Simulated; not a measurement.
# Simulated STM of Pt(111)-(√3×√3)R30°-C, hcp site, part 2 of 2

Aim: Tersoff-Hamann images and vacuum spectra of Pt(111)-(√3×√3)R30°-C, hcp site.

Plane-wave DFT, PBE, built-in PAW (the session's first sound run).

So far. Step 2 (Relaxation): The work function of the upper face is 5.75 eV.

### Step 3. Band densities for the images (continued)

Band density in the ca plane at fractional y = 0.000, with atoms of Pt and C within 0.2 Å of it.

Ten steps, logarithmic in the rise over the least value, from '0' (0.00 Å⁻³) to '9' (0.49 Å⁻³), each cell a mean:
```
99996211110012221136876421000000000000000000
78874112210245654225764322110000000000000000
45542012211478886423443344310000000000000000
22211011112699998521123466421000000000000000
22110011112699998520013466421000000000000000
22211244542478887420112345320000000000000000
22211477885246654210111122210000000000000000
11112589996212321100110001000000000000000000
11112589986211110000111000000000000000000000
33322599986211111111233210000000000000000000
67652478764111221123566421000000000000000000
88885234432011211135687531000000000000000000
99997201110001111146776531000000000000000000
```
Columns run along c (16.0 Å, from fractional 0.32 to 0.95 of the cell), rows up along a (4.8 Å). Atoms in or near the plane, at fractional coordinates: Pt at (0.34, 0.00), Pt at (0.43, 0.33), Pt at (0.52, 0.67), Pt at (0.61, 0.00), C at (0.66, 0.67).

Band density in the ca plane at fractional y = 0.000, with atoms of Pt and C within 0.2 Å of it.

Values in Å⁻³, 7 rows by 16 columns, each cell a mean:
```
0.46 0.25 0.01 0.01 0.03 0.06 0.03 0.30 0.07 0.01 0.00 0.00 0.00 0.00 0.00 0.00
0.07 0.03 0.01 0.01 0.26 0.41 0.05 0.05 0.05 0.06 0.00 0.00 0.00 0.00 0.00 0.00
0.02 0.01 0.02 0.01 0.36 0.54 0.07 0.01 0.07 0.10 0.00 0.00 0.00 0.00 0.00 0.00
0.02 0.02 0.23 0.20 0.08 0.16 0.02 0.01 0.01 0.02 0.00 0.00 0.00 0.00 0.00 0.00
0.01 0.02 0.45 0.38 0.01 0.01 0.00 0.01 0.01 0.00 0.00 0.00 0.00 0.00 0.00 0.00
0.15 0.05 0.26 0.22 0.01 0.02 0.01 0.10 0.07 0.00 0.00 0.00 0.00 0.00 0.00 0.00
0.60 0.31 0.02 0.02 0.01 0.01 0.04 0.27 0.16 0.01 0.00 0.00 0.00 0.00 0.00 0.00
```
Columns run along c (16.0 Å, from fractional 0.32 to 0.95 of the cell), rows up along a (4.8 Å). Atoms in or near the plane, at fractional coordinates: Pt at (0.34, 0.00), Pt at (0.43, 0.33), Pt at (0.52, 0.67), Pt at (0.61, 0.00), C at (0.66, 0.67).

By hand: a state at energy E under a flat barrier decays with κ = 0.512 √(barrier in eV) Å⁻¹. For the window at +0.1 V the mean barrier is 5.75 − (+0.05) = 5.70 eV, so κ = 1.22 Å⁻¹ for states at the zone centre; the fit gives 1.33 Å⁻¹. It is larger, as for states with momentum along the surface, which decay faster.

Over the biases and setpoints the corrugation runs from 0.34 to 0.72 Å.

### Step 4. A changed input

A run with a changed input: it repeats the earlier run that gave the images with kpoints.mp_grid.grid from [18, 18, 1] to [4, 4, 1]; its output block differs too.

The input, input.yaml:

```yaml
crystal:
  lattice:
    - [4.8009998959, 0.0, 0.0]
    - [2.4004999479, 4.1577878734, 0.0]
    - [0.0, 0.0, 25.243292953]
  atoms:
    - { symbol: Pt, position: [-1.7e-09, 0.0, 0.3367231057] }
    - { symbol: Pt, position: [0.333333335, 0.3333333317, 0.3367231057] }
    - { symbol: Pt, position: [0.6666666667, 0.6666666683, 0.3367231057] }
    - { symbol: Pt, position: [0.0, 0.6666666667, 0.4263791208] }
    - { symbol: Pt, position: [0.3333333333, 0.0, 0.4263791208] }
    - { symbol: Pt, position: [0.6666666667, 0.3333333333, 0.4263791208] }
    - { symbol: Pt, position: [0.0, 0.3333333333, 0.5199472668] }
    - { symbol: Pt, position: [0.3333333333, 0.6666666667, 0.5199472668] }
    - { symbol: Pt, position: [0.6666666667, 0.0, 0.5164085457] }
    - { symbol: Pt, position: [0.0044022117, 0.0, 0.6142825117] }
    - { symbol: Pt, position: [0.3289311216, 0.337735545, 0.6142825117] }
    - { symbol: Pt, position: [0.6666666667, 0.662264455, 0.6142825117] }
    - { symbol: C, position: [0.6666666667, 1.0, 0.6551550821] }
kpoints:
  mp_grid: { grid: [4, 4, 1] }
hamiltonian:
  xc: pbe
scf:
  occupations: { method: fermi_dirac, width: 0.05 }
  convergence: { dr2_threshold: 1.0e-09 }
  n_extra_bands: 26
efield:
  axis: 3
  dipole_correction: true
  ramp_position: 0.97
  ramp_width: 0.06
output:
  band_densities: [{ e_range: [-0.5, 0] }, { e_range: [0, 0.5] }]
  write_potential: true
  write_density: true
  volumetric_format: npy
```

Launch:

```bash
> dft run input.yaml --threads 4 --pin off --max-ram 6144MiB --backend cpu --events-out ev --progress --plain --runs-dir out
```

It took 23 s on 4 threads of Arm Neoverse N1, shared host; peak memory 1.3 GiB; 70 s of CPU time.

| quantity | this run | earlier run | difference |
| --- | --- | --- | --- |
| work function, upper face (eV) | 5.751 | 5.754 | -0.0028 |
| work function, lower face (eV) | 5.680 | 5.722 | -0.042 |
| dipole along the normal (e·Å) | -0.007850 | -0.003530 | -0.0043 |
| decay constant at -0.5 V (Å⁻¹) | 1.414 | 1.397 | 0.017 |
| corrugation at -0.5 V, setpoint from 3 Å (Å) | 0.6397 | 0.7218 | -0.082 |
| decay constant at +0.5 V (Å⁻¹) | 1.359 | 1.393 | -0.035 |
| corrugation at +0.5 V, setpoint from 3 Å (Å) | 0.7947 | 0.6278 | 0.17 |

What moves beyond 0.01 in its unit (for the dipole 0.5 % and 5e-5 e·Å, for corrugations under 0.1 Å a tenth of their size): dipole along the normal (-0.00432 e·Å), corrugation at +0.5 V, setpoint from 3 Å (+0.167 Å), corrugation at -0.5 V, setpoint from 3 Å (-0.0821 Å), work function, lower face (-0.0419 eV) and decay constant at +0.5 V (-0.0347 Å⁻¹), among others.

The change shows in the results, which are not taken further.

### Step 5. Results

- work function: 5.75 eV
- filled states, sample bias -0.1 V, setpoint the mean density at 3 Å: corrugation 0.60 Å, highest over C
- filled states, sample bias -0.1 V, setpoint the mean density at 4.5 Å: corrugation 0.37 Å, highest over C
- filled states, sample bias -0.5 V, setpoint the mean density at 3 Å: corrugation 0.72 Å, highest over C
- filled states, sample bias -0.5 V, setpoint the mean density at 4.5 Å: corrugation 0.43 Å, highest over C
- filled states, sample bias -1 V, setpoint the mean density at 3 Å: corrugation 0.64 Å, highest over C
- filled states, sample bias -1 V, setpoint the mean density at 4.5 Å: corrugation 0.39 Å, highest over C
- empty states, sample bias +0.1 V, setpoint the mean density at 3 Å: corrugation 0.69 Å, highest over C
- empty states, sample bias +0.1 V, setpoint the mean density at 4.5 Å: corrugation 0.34 Å, highest over C
- empty states, sample bias +0.5 V, setpoint the mean density at 3 Å: corrugation 0.63 Å, highest over C
- empty states, sample bias +0.5 V, setpoint the mean density at 4.5 Å: corrugation 0.39 Å, highest over C
- empty states, sample bias +1 V, setpoint the mean density at 3 Å: corrugation 0.62 Å, highest over C
- empty states, sample bias +1 V, setpoint the mean density at 4.5 Å: corrugation 0.38 Å, highest over C

**Reading.** The bright spots lie over C in the filled states and over C in the empty states, with corrugations from 0.34 to 0.72 Å. Between 3 and 5 Å the density falls as exp(−2κz) with κ from 1.33 to 1.41 Å⁻¹, so the current drops by a factor of 14 to 17 per ångström. Windows of 0.1 eV or less hold few states of the mesh, so their images are sensitive to sampling. The Tersoff-Hamann model takes an s-wave tip and leaves out forces between tip and sample. The in-plane cell was held at the value typed in, not relaxed. Spin-orbit coupling is left out, which matters for the bands of elements this heavy.

[Logs are printed without paths, hosts, clocks, repeated set-up lines and the standing remarks that a program may print on its own settings, such as how far it seeks lower states.]

[Hosts, paths, dates, database ids (printed as entryN), source tags and the programs' standing remarks are cut or masked in the printed files.]
